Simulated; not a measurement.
## Is CoAg in the L11 ordering a stable metal?

Question: is the lattice of CoAg in the L11 ordering stable, and if so, what are its coupling constant and resistivity?

Method: DFT PBE, scalar-relativistic, plane waves, PAW.

The structure was built from a prototype and need not be the compound's stable phase.

### Step 1. The structure

It takes space group R-3m (No. 166, trigonal). The conventional cell has a = 2.712 Å, b = 2.712 Å, c = 13.286 Å, α = 90.00°, β = 90.00°, γ = 120.00°. Nearest to Ag lie 6 Ag at 2.71 Å and 6 Co at 2.71 Å. Co has 6 Ag at 2.71 Å and 6 Co at 2.71 Å nearest. Farther neighbours are not listed.

### Step 2. Relaxing cell and atoms

The structure is brought to rest under this functional.

input.yaml

```yaml
crystal:
  lattice:
    - [3.83544, 1.91772, 1.91772]
    - [1.91772, 3.83544, 1.91772]
    - [1.91772, 1.91772, 3.83544]
  atoms:
    - { symbol: Ag, position: [0.0, 0.0, 0.0] }
    - { symbol: Co, position: [0.5, 0.5, 0.5], spin: 2.01 }
kpoints:
  mp_grid: { grid: [12, 12, 12] }
hamiltonian:
  xc: pbe
scf:
  occupations: { method: gaussian, width: 0.1 }
output:
  forces: true
  stress: true
  eigenvalues: true
  populations: true
  write_density: true
  write_potential: true
  elf: true
  volumetric_format: npy
magnetization:
  spin_polarized: true
relax:
  adjacent_minimum: "off"
  f_tol: 0.005
  max_steps: 80
  cell: { stress_tol: 0.05 }
```

Command:

```console
dft run input.yaml --threads 4 --pin off --max-ram 8192MiB --backend cpu --events-out ev --progress --plain --runs-dir out
```

Numbers of over 12 decimals in the logs are rounded to 6 here.

What it wrote:

```text
basis.fft_grid_basis auto: the FFT boxes are laid along the combinations [[1, -1, 0], [0, 1, 0], [0, -1, 1]] of the cell's own vectors, 2.712, 4.697 and 2.712 Å long. The dense box has 20×32×20 points. Along the cell's own vectors, as sized, it would have 32×32×32, 2.56 times as many. Of the 12 symmetry operations that the crystal satisfies within crystal.symmetry.tolerance (time reversal apart; of a slab, those that [...]
Engine: dft, x86_64-unknown-linux-gnu
Pseudopotentials: kind: paw
Pseudopotential: Ag, paw, valence charge 19, recommended cutoff 420 eV (normal), Ag.paw
Pseudopotential: Co, paw, valence charge 17, recommended cutoff 420 eV (normal), Co.paw
Functional definition: PBE
  parameter kappa = 0.804
  parameter beta = 0.066725
  exchange = pbe_x(kappa = kappa, mu = beta*pi^2/3)
  correlation = pbe_c(beta = beta)
Crystal: 2 atoms, lattice volume = 28.211 Å³
Basis set: ecut = 420 eV, 555 PW (Γ), FFT grids on a1−a2, a2, −a2+a3, exchange–correlation on 40×64×40 points (8 copies of the dense FFT grid, shifted against one another)
Bands: 24, of which v1, the nominal top of the filled ones, is band 18 counted from 1 (17 counted from 0)
Symmetry: 12 space group operations
Space group: R-3m (ITA 166), of the structure as read, at distance tolerance 3.0e-5 Å
Magnetic group: BNS 166.97 (UNI 1327), of the structure as read, at distance tolerance 3.0e-5 Å
k-points: 189 of 1728
Non-local potential: Ag, projectors of the file, l = 0: 3, l = 1: 2, l = 2: 2, l = 3: 1
Non-local potential: Co, projectors of the file, l = 0: 3, l = 1: 2, l = 2: 3, l = 3: 1
PAW form: soft (Blöchl's): semilocal exchange-correlation on the pseudo side does not see the compensation charge
PAW one-centre angular grid: Ag, 590 points (default); XC on 64 Gauss nodes
PAW one-centre angular grid: Co, 590 points (default); XC on 64 Gauss nodes
Initial density: superposition of atomic densities (chi_scale 0.1, normalization cell)
Starting moments: Σ|m| = 2.01 μB on 1 of 2 sites
Initial wavefunctions: pseudopotential atomic-orbital guess
Functional: x = pbe(κ = 0.804, μ = 0.219515), c = pbe(β = 0.066725)
SCF iter   1: F=—  HF=-12715.703283 eV  |F-HF|=—  |Δ(HF+E_count)|=         —  Δρ=5.92e-2 (↑5.12e-2 ↓5.92e-2)  dr2=5.29e0  dr2_m=3.52e-2  M=1.806 μB ∫|m|=1.962 μB  β_m=0.30  ethr=3.10e-3  ⟨swp⟩=5.1  Hψ=33884  notcnv=0
Mixer restart at iter 1: flushing history
preconditioner: auto → Kerker (q_TF=auto, 2.841 Å⁻¹)  [metal: Δε(μ)=0.003 eV  Ē_g=10.482 eV  σ=0.100 eV  W_gap=0.01  n_scr=16 (ndim 8)  ℏωp=31.3 eV  f_vac=0.000  D(μ)=2.51/eV (n_scr^D=28)]
spin=Collinear: Kerker preconditioning applied to the charge; magnetization (m = ρ↑ − ρ↓) channel mixes plain (no charge-response kernel on spin).
SCF iter   2: F=—  HF=-12715.661925 eV  |F-HF|=—  |Δ(HF+E_count)|=   4.14e-2  Δρ=3.17e-2 (↑2.63e-2 ↓3.17e-2)  dr2=1.90e0  dr2_m=1.64e-2  M=1.762 μB ∫|m|=1.953 μB  β_m=0.46  ethr=3.10e-3  ⟨swp⟩=2.4  Hψ=15987  notcnv=0  defer=362
SCF iter   3: F=—  HF=-12715.839011 eV  |F-HF|=—  |Δ(HF+E_count)|=   1.77e-1  Δρ=1.56e-2 (↑1.02e-2 ↓1.56e-2)  dr2=4.43e-1  dr2_m=5.77e-3  M=1.670 μB ∫|m|=1.916 μB  β_m=0.73  ethr=3.10e-3  ⟨swp⟩=2.2  Hψ=13980  notcnv=0  defer=369
SCF iter   4: F=—  HF=-12715.754328 eV  |F-HF|=—  |Δ(HF+E_count)|=   8.47e-2  Δρ=2.42e-2 (↑2.42e-2 ↓2.18e-2)  dr2=2.96e-1  dr2_m=1.38e-3  M=1.616 μB ∫|m|=1.881 μB  β_m=0.60  ethr=1.23e-3  ⟨swp⟩=3.0  Hψ=16527  notcnv=0  defer=373
SCF iter   5: F=—  HF=-12715.790705 eV  |F-HF|=—  |Δ(HF+E_count)|=         —  Δρ=4.98e-3 (↑3.40e-3 ↓4.98e-3)  dr2=1.21e-2  dr2_m=7.96e-4  M=1.629 μB ∫|m|=1.896 μB  β_m=0.60  ethr=8.22e-4  ⟨swp⟩=2.0  Hψ=15592  notcnv=0  defer=385
Mixer restart at iter 5: flushing history
SCF iter   6: F=—  HF=-12715.805262 eV  |F-HF|=—  |Δ(HF+E_count)|=   1.46e-2  Δρ=6.58e-3 (↑2.64e-3 ↓6.58e-3)  dr2=1.32e-2  dr2_m=1.40e-3  M=1.650 μB ∫|m|=1.913 μB  β_m=0.60  ethr=3.36e-5  ⟨swp⟩=2.6  Hψ=15261  notcnv=0  defer=385
SCF iter   7: F=—  HF=-12715.813515 eV  |F-HF|=—  |Δ(HF+E_count)|=   8.25e-3  Δρ=3.13e-3 (↑1.29e-3 ↓3.13e-3)  dr2=1.95e-3  dr2_m=9.23e-4  M=1.657 μB ∫|m|=1.918 μB  β_m=0.80  ethr=3.36e-5  ⟨swp⟩=2.0  Hψ=12624  notcnv=0  defer=386
SCF iter   8: F=—  HF=-12715.815594 eV  |F-HF|=—  |Δ(HF+E_count)|=   2.08e-3  Δρ=2.65e-3 (↑1.44e-3 ↓2.65e-3)  dr2=3.90e-3  dr2_m=1.07e-4  M=1.669 μB ∫|m|=1.928 μB  β_m=0.76  ethr=5.43e-6  ⟨swp⟩=2.1  Hψ=13815  notcnv=0  defer=386
SCF iter   9: F=—  HF=-12715.815035 eV  |F-HF|=—  |Δ(HF+E_count)|=   5.59e-4  Δρ=8.79e-4 (↑4.92e-4 ↓8.79e-4)  dr2=2.13e-4  dr2_m=1.44e-5  M=1.664 μB ∫|m|=1.923 μB  β_m=0.88  ethr=5.43e-6  ⟨swp⟩=2.2  Hψ=12780  notcnv=0  defer=386
SCF iter  10: F=—  HF=-12715.815059 eV  |F-HF|=—  |Δ(HF+E_count)|=   2.42e-5  Δρ=2.03e-4 (↑1.42e-4 ↓2.03e-4)  dr2=1.02e-5  dr2_m=2.55e-6  M=1.664 μB ∫|m|=1.923 μB  β_m=0.94  ethr=5.91e-7  ⟨swp⟩=2.4  Hψ=15474  notcnv=0  defer=385
SCF iter  11: F=—  HF=-12715.815062 eV  |F-HF|=—  |Δ(HF+E_count)|=   2.83e-6  Δρ=6.17e-5 (↑1.90e-5 ↓6.17e-5)  dr2=6.09e-7  dr2_m=1.76e-7  M=1.664 μB ∫|m|=1.923 μB  β_m=0.97  ethr=2.84e-8  ⟨swp⟩=2.2  Hψ=15322  notcnv=0  defer=385
SCF iter  12: F=—  HF=-12715.815062 eV  |F-HF|=—  |Δ(HF+E_count)|=   2.32e-7  Δρ=2.59e-5 (↑6.02e-6 ↓2.59e-5)  dr2=1.48e-7  dr2_m=3.27e-8  M=1.664 μB ∫|m|=1.923 μB  β_m=0.98  ethr=1.69e-9  ⟨swp⟩=2.2  Hψ=15780  notcnv=0  defer=385
SCF iter  13: F=—  HF=-12715.815062 eV  |F-HF|=—  |Δ(HF+E_count)|=   2.14e-8  Δρ=5.84e-6 (↑1.52e-6 ↓5.84e-6)  dr2=8.83e-9  dr2_m=1.66e-9  M=1.664 μB ∫|m|=1.923 μB  β_m=0.99  ethr=4.12e-10  ⟨swp⟩=2.2  Hψ=12283  notcnv=0  defer=385
iter 14 did not close the SCF: its close was put off until two iterations running show no level that it waits for move by more than its bar (scf_convergence_deferred on its scf_iter line)
SCF iter  14: F=-12715.815062 eV  HF=-12715.815062 eV  |F-HF|=5.24e-10  |Δ(HF+E_count)|=   2.61e-9  Δρ=1.15e-6 (↑7.24e-7 ↓1.15e-6)  dr2=7.18e-10  dr2_m=2.22e-11  M=1.664 μB ∫|m|=1.923 μB  β_m=1.00  ethr=2.45e-11  ⟨swp⟩=9.2  Hψ=51375  notcnv=0
iter 15 did not close the SCF: its close was put off until two iterations running show no level that it waits for move by more than its bar (scf_convergence_deferred on its scf_iter line)
SCF iter  15: F=-12715.815062 eV  HF=-12715.815062 eV  |F-HF|=1.09e-11  |Δ(HF+E_count)|=  2.36e-11  Δρ=1.57e-7 (↑8.92e-8 ↓1.57e-7)  dr2=1.48e-11  dr2_m=1.25e-12  M=1.664 μB ∫|m|=1.923 μB  β_m=1.00  ethr=1.99e-12  ⟨swp⟩=4.2  Hψ=38938  notcnv=0
[...]
SCF iter   9: F=-12715.834624 eV  HF=-12715.834624 eV  |F-HF|=1.17e-9  |Δ(HF+E_count)|=   3.29e-8  Δρ=2.49e-6 (↑6.73e-7 ↓2.49e-6)  dr2=1.76e-9  dr2_m=3.09e-10  M=1.716 μB ∫|m|=1.976 μB  ethr=6.09e-11  ⟨swp⟩=5.0  Hψ=50082  notcnv=0
SCF 3 converged in 9 iterations: F = -12715.834624 eV  dr2 = 1.76e-9
relax step   3: F+E_penalty+E_count = -12715.83462410 eV  Δ(F+E_penalty+E_count) = -2.197e-3 eV  max|allowed force component| = 1.010e-28 eV/Å  Δτ_max = 0.0000 Å  P = -0.200 GPa  Ω = 29.158 Å³  energy of the carried Pulay correction = -6.302e-4 eV  (9 SCF iters, dr2 threshold 2.00e-7 eV, accepted)
[...]
relax step   4: F+E_penalty+E_count = -12715.83490874 eV  Δ(F+E_penalty+E_count) = -2.846e-4 eV  max|allowed force component| = 1.430e-28 eV/Å  Δτ_max = 0.0000 Å  P = -0.004 GPa  Ω = 29.138 Å³  energy of the carried Pulay correction = -6.143e-4 eV  (7 SCF iters, dr2 threshold 2.00e-7 eV, accepted)
Basis set: ecut = 420 eV, 561 PW (Γ), FFT grids on a1−a2, a2, −a2+a3, exchange–correlation on 40×72×40 points (8 copies of the dense FFT grid, shifted against one another)
Initial wavefunctions: pseudopotential atomic-orbital guess (no wavefunctions were taken with the density)
iter 1 solved again at ethr=3.73e-8 eV; its pass at ethr=3.10e-3 eV (dr2=1.34e-5 eV) is discarded
SCF iter   1: F=—  HF=-12715.835198 eV  |F-HF|=—  |Δ(HF+E_count)|=         —  Δρ=3.66e-4 (↑3.66e-4 ↓3.32e-4)  dr2=9.85e-6  dr2_m=3.38e-6  M=1.719 μB ∫|m|=1.978 μB  β_m=0.65  ethr=3.73e-8  ⟨swp⟩=3.0  Hψ=59523  notcnv=0
preconditioner: auto → none  [metal: Δε(μ)=0.004 eV  Ē_g=11.090 eV  σ=0.100 eV  W_gap=0.02  n_scr=2 (ndim 8)  ℏωp=30.8 eV  f_vac=0.000  D(μ)=2.04/eV (n_scr^D=28)]
SCF iter   2: F=—  HF=-12715.835597 eV  |F-HF|=—  |Δ(HF+E_count)|=   3.99e-4  Δρ=1.43e-4 (↑1.43e-4 ↓1.10e-4)  dr2=4.32e-6  dr2_m=4.24e-7  M=1.719 μB ∫|m|=1.978 μB  β_m=0.49  ethr=2.74e-8  ⟨swp⟩=2.0  Hψ=15572  notcnv=0
SCF iter   3: F=—  HF=-12715.835634 eV  |F-HF|=—  |Δ(HF+E_count)|=   3.68e-5  Δρ=1.01e-4 (↑1.01e-4 ↓8.75e-5)  dr2=3.41e-6  dr2_m=1.56e-7  M=1.719 μB ∫|m|=1.978 μB  β_m=0.42  ethr=1.20e-8  ⟨swp⟩=2.0  Hψ=15940  notcnv=0
SCF iter   4: F=—  HF=-12715.835652 eV  |F-HF|=—  |Δ(HF+E_count)|=   1.82e-5  Δρ=2.26e-5 (↑1.75e-5 ↓2.26e-5)  dr2=1.01e-7  dr2_m=4.02e-8  M=1.719 μB ∫|m|=1.978 μB  β_m=0.56  ethr=9.49e-9  ⟨swp⟩=2.1  Hψ=11101  notcnv=0
SCF iter   5: F=—  HF=-12715.835653 eV  |F-HF|=—  |Δ(HF+E_count)|=   1.07e-6  Δρ=1.58e-5 (↑7.38e-6 ↓1.58e-5)  dr2=4.38e-8  dr2_m=2.07e-8  M=1.719 μB ∫|m|=1.978 μB  β_m=0.64  ethr=2.80e-10  ⟨swp⟩=2.0  Hψ=12281  notcnv=0
SCF iter   6: F=—  HF=-12715.835653 eV  |F-HF|=—  |Δ(HF+E_count)|=   2.51e-7  Δρ=8.34e-6 (↑8.34e-6 ↓6.02e-6)  dr2=1.33e-8  dr2_m=1.19e-8  M=1.719 μB ∫|m|=1.978 μB  β_m=0.71  ethr=1.22e-10  ⟨swp⟩=2.0  Hψ=15994  notcnv=0
SCF iter   7: F=—  HF=-12715.835653 eV  |F-HF|=—  |Δ(HF+E_count)|=   1.80e-8  Δρ=2.35e-6 (↑1.18e-6 ↓2.35e-6)  dr2=1.26e-9  dr2_m=5.67e-10  M=1.719 μB ∫|m|=1.978 μB  β_m=0.71  ethr=3.68e-11  ⟨swp⟩=2.0  Hψ=12126  notcnv=0
SCF iter   8: F=—  HF=-12715.835656 eV  |F-HF|=—  |Δ(HF+E_count)|=   2.55e-6  Δρ=6.85e-7 (↑2.76e-7 ↓6.85e-7)  dr2=4.17e-11  dr2_m=3.87e-11  M=1.719 μB ∫|m|=1.978 μB  β_m=0.86  ethr=3.49e-12  ⟨swp⟩=2.0  Hψ=15472  notcnv=0
SCF iter   9: F=—  HF=-12715.835656 eV  |F-HF|=—  |Δ(HF+E_count)|=  1.66e-10  Δρ=2.95e-7 (↑8.16e-8 ↓2.95e-7)  dr2=2.52e-11  dr2_m=5.15e-12  M=1.719 μB ∫|m|=1.978 μB  β_m=0.93  ethr=1.00e-12  ⟨swp⟩=1.0  Hψ=9072  notcnv=0
SCF iter  10: F=—  HF=-12715.835656 eV  |F-HF|=—  |Δ(HF+E_count)|=  3.64e-11  Δρ=4.09e-8 (↑1.41e-8 ↓4.09e-8)  dr2=3.22e-13  dr2_m=1.25e-13  M=1.719 μB ∫|m|=1.978 μB  β_m=0.96  ethr=1.00e-12  ⟨swp⟩=1.5  Hψ=9348  notcnv=0
SCF iter  11: F=-12715.835656 eV  HF=-12715.835656 eV  |F-HF|=1.82e-12  |Δ(HF+E_count)|=    0.00e0  Δρ=2.26e-8 (↑2.99e-9 ↓2.26e-8)  dr2=1.19e-13  dr2_m=3.38e-14  M=1.719 μB ∫|m|=1.978 μB  ethr=1.00e-12  ⟨swp⟩=3.3  Hψ=31967  notcnv=0
SCF 5 converged in 11 iterations: F = -12715.835656 eV  dr2 = 1.19e-13
relax step   5: F+E_penalty+E_count = -12715.83565583 eV  Δ(F+E_penalty+E_count) = -7.471e-4 eV  max|allowed force component| = 2.356e-28 eV/Å  Δτ_max = 0.0000 Å  P = +0.029 GPa  Ω = 29.138 Å³  stress off target by 4.69e-2 GPa  SCF on the basis re-selected at this cell (its energy is not comparable with the rows above)  (11 SCF iters)
basis re-selected at this cell: Δ(F+E_penalty+E_count) = -7.471e-4 eV, ΔP = +0.033 GPa vs the last step (what re-selecting the basis moved, of the pressure what is left beyond the Pulay correction that the steps carried, after the strain that the cell walked since its last selection, with what the two solves' SCF thresholds leave and, on support functions, any second-order correction that the steps lacked; it is no measure of the basis error at this ecutwfc). The dense FFT grid was sized anew with the basis: this SCF ran on 20×36×20 points, the steps before it on 20×32×20, so part of this shift can come from that change (see relax.cell in the input reference). [rest of the remark cut]
SCF converged after 11 iterations
Magnetization: 1.7190 μB (18.8595 up, 17.1405 down)
Absolute magnetization: 1.9795 μB (∫|ρ↑−ρ↓|, with the PAW one-centre terms)
Spin contamination: 0.0756 ħ² per cell (⟨S²⟩ above its minimum at these occupations)
Per-site moments (μB) at R_I (Å): [(-0.00927187, 1.117274), (1.825653, 1.117274)]
Free energy (F): -12715.835656 eV
Harris-Foulkes:  -12715.835656 eV  (|F-HF|=1.82e-12)
Internal energy: -12715.825458 eV  (E = F + TS)
E sigma→0 (E₀):  -12715.830557 eV
Entropy (-TS):   -0.010198 eV (-5.099 meV/atom)
Fermi energy:    17.092261 eV
--- Per-component energies (eV) ---
  E_band       = -511.831331
  E_kinetic    = 976.613120
  E_local      = -5208.269378  (includes V_loc(G=0)·N_el)
  E_nonlocal   = 537.925955
  E_hartree    = 2260.907084
  E_xc         = -342.368167
  E_vxc        = -438.074551  (∫ρ·V_xc dr)
  E_paw        = -5418.375609  (= ΣΔE_a)
  E_vpaw       = -901.841046  (= ΣTr[D̂ρ^β])
  E_aug_tail   = 0.000379  (compensation charges beyond the density's cutoff)
  E_ewald      = -5522.258843
  E_smearing   = -0.010198  (= −TS)
  E_closure    = -0.000000  (closes the sum)
  Σ components = -12715.835656   (vs F -12715.835656, Δ=0.00e0)
--- Forces (eV/Å), atoms counted from 1 ---
  atom   1  Ag    -0.00000000    -0.00000000     0.00000000
  atom   2  Co     0.00000000     0.00000000     0.00000000
  max |Σ_I F_I| component: 3.37e-28 eV/Å
--- Stress (GPa, compression-positive) ---
        0.029319       0.008778       0.008778
        0.008778       0.029319       0.008778
        0.008778       0.008778       0.029319
  P = ⅓ Tr σ = 0.0293 GPa (0.293 kbar)
--- Band table (eV; the first three rows and the last of 378) ---
  k-point 0 ↑: bands = [... 14 lower, 14.0830, 14.9659, 14.9659, 15.4338, 15.4338, 16.3413, 20.9347, 34.0229, ... 2 higher]
  k-point 1 ↑: bands = [... 14 lower, 14.1477, 14.9014, 15.0291, 15.0301, 15.4109, 17.0894, 21.0266, 33.7766, ... 2 higher]
  k-point 2 ↑: bands = [... 14 lower, 14.2734, 14.6164, 14.8280, 15.2011, 15.3572, 18.2815, 21.3949, 31.2067, ... 2 higher]
  k-point 188 ↓: bands = [... 14 lower, 13.5754, 15.5612, 16.4954, 16.4954, 17.5723, 17.5723, 28.0061, 28.9777, ... 2 higher]
--- Relaxed structure (4 steps of the walk, 4 accepted, 1 SCFs on fresh bases) ---
  F+E_penalty+E_count = -12715.83565583 eV   max|allowed force component| = 2.356e-28 eV/Å   (the final SCF, on the basis selected at the relaxed cell)
  cell:  # Å, volume = 29.1380 Å³
    - [3.924690, 2.009460, 2.009460]
    - [2.009460, 3.924690, 2.009460]
    - [2.009460, 2.009460, 3.924690]
  atoms:
    - { symbol: Ag, position: [0, 0, 0] }
    - { symbol: Co, position: [0.500000, 0.500000, 0.5] }
--- Löwdin populations: 2 sites ---
  site symbol       q [e]    m [muB]
     0     Ag     18.8089     0.0120
     1     Co     16.8012     1.7990
  spilling = 0.010830 (of n_electrons = 36.000000)
```

Run time: 19 s. Hardware: 4 threads of AMD EPYC 9R14 (Zen 4), shared host; peak memory 0.58 GiB.

Relaxation path:

| step | energy less that of the first step (eV) | largest force component (eV/Å) | pressure (GPa) | volume (Å³) |
| --- | --- | --- | --- | --- |
| 1 | 0.0000 | 0.0000 | 3.95 | 28.21 |
| 2 | -0.0174 | 0.0000 | 0.03 | 29.06 |
| 3 | -0.0196 | 0.0000 | -0.20 | 29.16 |
| 4 | -0.0198 | 0.0000 | 0.00 | 29.14 |
| 5* | -0.0206 | 0.0000 | 0.03 | 29.14 |

Relaxation steps marked * repeat the geometry before them on a plane-wave basis chosen anew for their cell, so energy and pressure can jump there.

The run keeps the 12 symmetry operations that it works with, so distortions that break them were not tested.

| conventional cell, symmetrised | before | after | change |
| --- | --- | --- | --- |
| a (Å) | 2.712 | 2.709 | -0.1 % |
| b (Å) | 2.712 | 2.709 | -0.1 % |
| c (Å) | 13.286 | 13.759 | +3.6 % |
| volume (Å³/atom) | 14.11 | 14.57 | +3.3 % |

Final coordinates:

```xyz
2
Lattice="3.9247 2.0095 2.0095 2.0095 3.9247 2.0095 2.0095 2.0095 3.9247" Properties=species:S:1:pos:R:3 pbc="T T T"
Ag    0.0000    0.0000    0.0000
Co    3.9718    3.9718    3.9718
```

This step gave:

```
magnetization          : 1.719 μB
absolute magnetization : 1.979 μB
site moments           : -0.009272, 1.826 μB
pressure               : 0.02932 GPa
volume per atom        : 14.57 Å³
metallic on mesh       : yes
gap on the k-mesh      : 0 eV
```

Spin density in the ac plane of the conventional cell at fractional y = 0.000, with atoms of Ag and Co within 0.2 Å of it.

Ten even steps from '0' (0.0 e/Å³) to '9' (4.7 e/Å³), each cell a mean:
```
0000000000000000
0000000000000000
0000000000000000
0000000000000000
0000000000000000
0000000000000000
0000000000000000
0000000000000000
0000000000000000
0000000000000000
0000000000000000
9731000000000137
5420000000000024
0000000000000000
0000000000000000
0000000000000000
0000000000000000
0000000000000000
0000000000000000
0000000000000000
0000000000000000
0000000000000000
0000000000000000
0000000000000000
```
Columns run along a (2.7 Å), rows up along c (13.8 Å), edges of the conventional cell, whose origin can differ from the input's. Atoms in or near the plane, at fractional coordinates: Ag at (0.00, 0.00), Co at (0.00, 0.50).

ELF of down spins in the ac plane of the conventional cell at fractional y = 0.000, with atoms of Ag and Co within 0.2 Å of it. It is the smooth field of the valence electrons, not physical close to the nuclei.

Ten even steps from '0' (0.14) to '9' (0.89), each cell a mean:
```
7654321000123456
2221111111111122
2221100000001122
3321000000000123
3321000000000122
2211110000011112
0000011111100000
0000112232211000
1000112222210000
1111111111111111
3210001222100012
9974100222001479
8752000222000257
2110001121100001
1111111111111111
0000112333211000
0000012222211000
1111111111111111
2221100000001122
3321000000000123
3321000000000123
1111110000011111
3332110000011233
8765421000124567
```
Columns run along a (2.7 Å), rows up along c (13.8 Å), edges of the conventional cell, whose origin can differ from the input's. Atoms in or near the plane, at fractional coordinates: Ag at (0.00, 0.00), Co at (0.00, 0.50).

ELF in the ac plane of the conventional cell at fractional y = 0.000, with atoms of Ag and Co within 0.2 Å of it. It is the smooth field of the valence electrons, not physical close to the nuclei.

Ten even steps from '0' (0.15) to '9' (0.87), each cell a mean:
```
7664320000023466
2211100000001112
1111000000000111
2210000000000012
2110000000000011
1110000000000011
0000000111000000
0000112232210000
0000012222110000
1100000000000001
2210000111000012
9974100111001479
8753100111001257
1100000111000001
1100000111000001
0000012232211000
0000011222210000
0000000000000000
1110000000000011
2110000000000012
2211000000000112
1111000000000111
3332100000001233
8865421000124568
```
Columns run along a (2.7 Å), rows up along c (13.8 Å), edges of the conventional cell, whose origin can differ from the input's. Atoms in or near the plane, at fractional coordinates: Ag at (0.00, 0.00), Co at (0.00, 0.50).

The largest force is now zero by symmetry and the largest stress component 0.029 GPa.

(Continued in part 2 of 3.)

[Logs are printed without paths, hosts, clocks, repeated set-up lines and the standing remarks that a program may print on its own settings, such as how far it seeks lower states.]

[Hosts, paths, dates, database ids (printed as entryN), source tags and the programs' standing remarks are cut or masked in the printed files.]
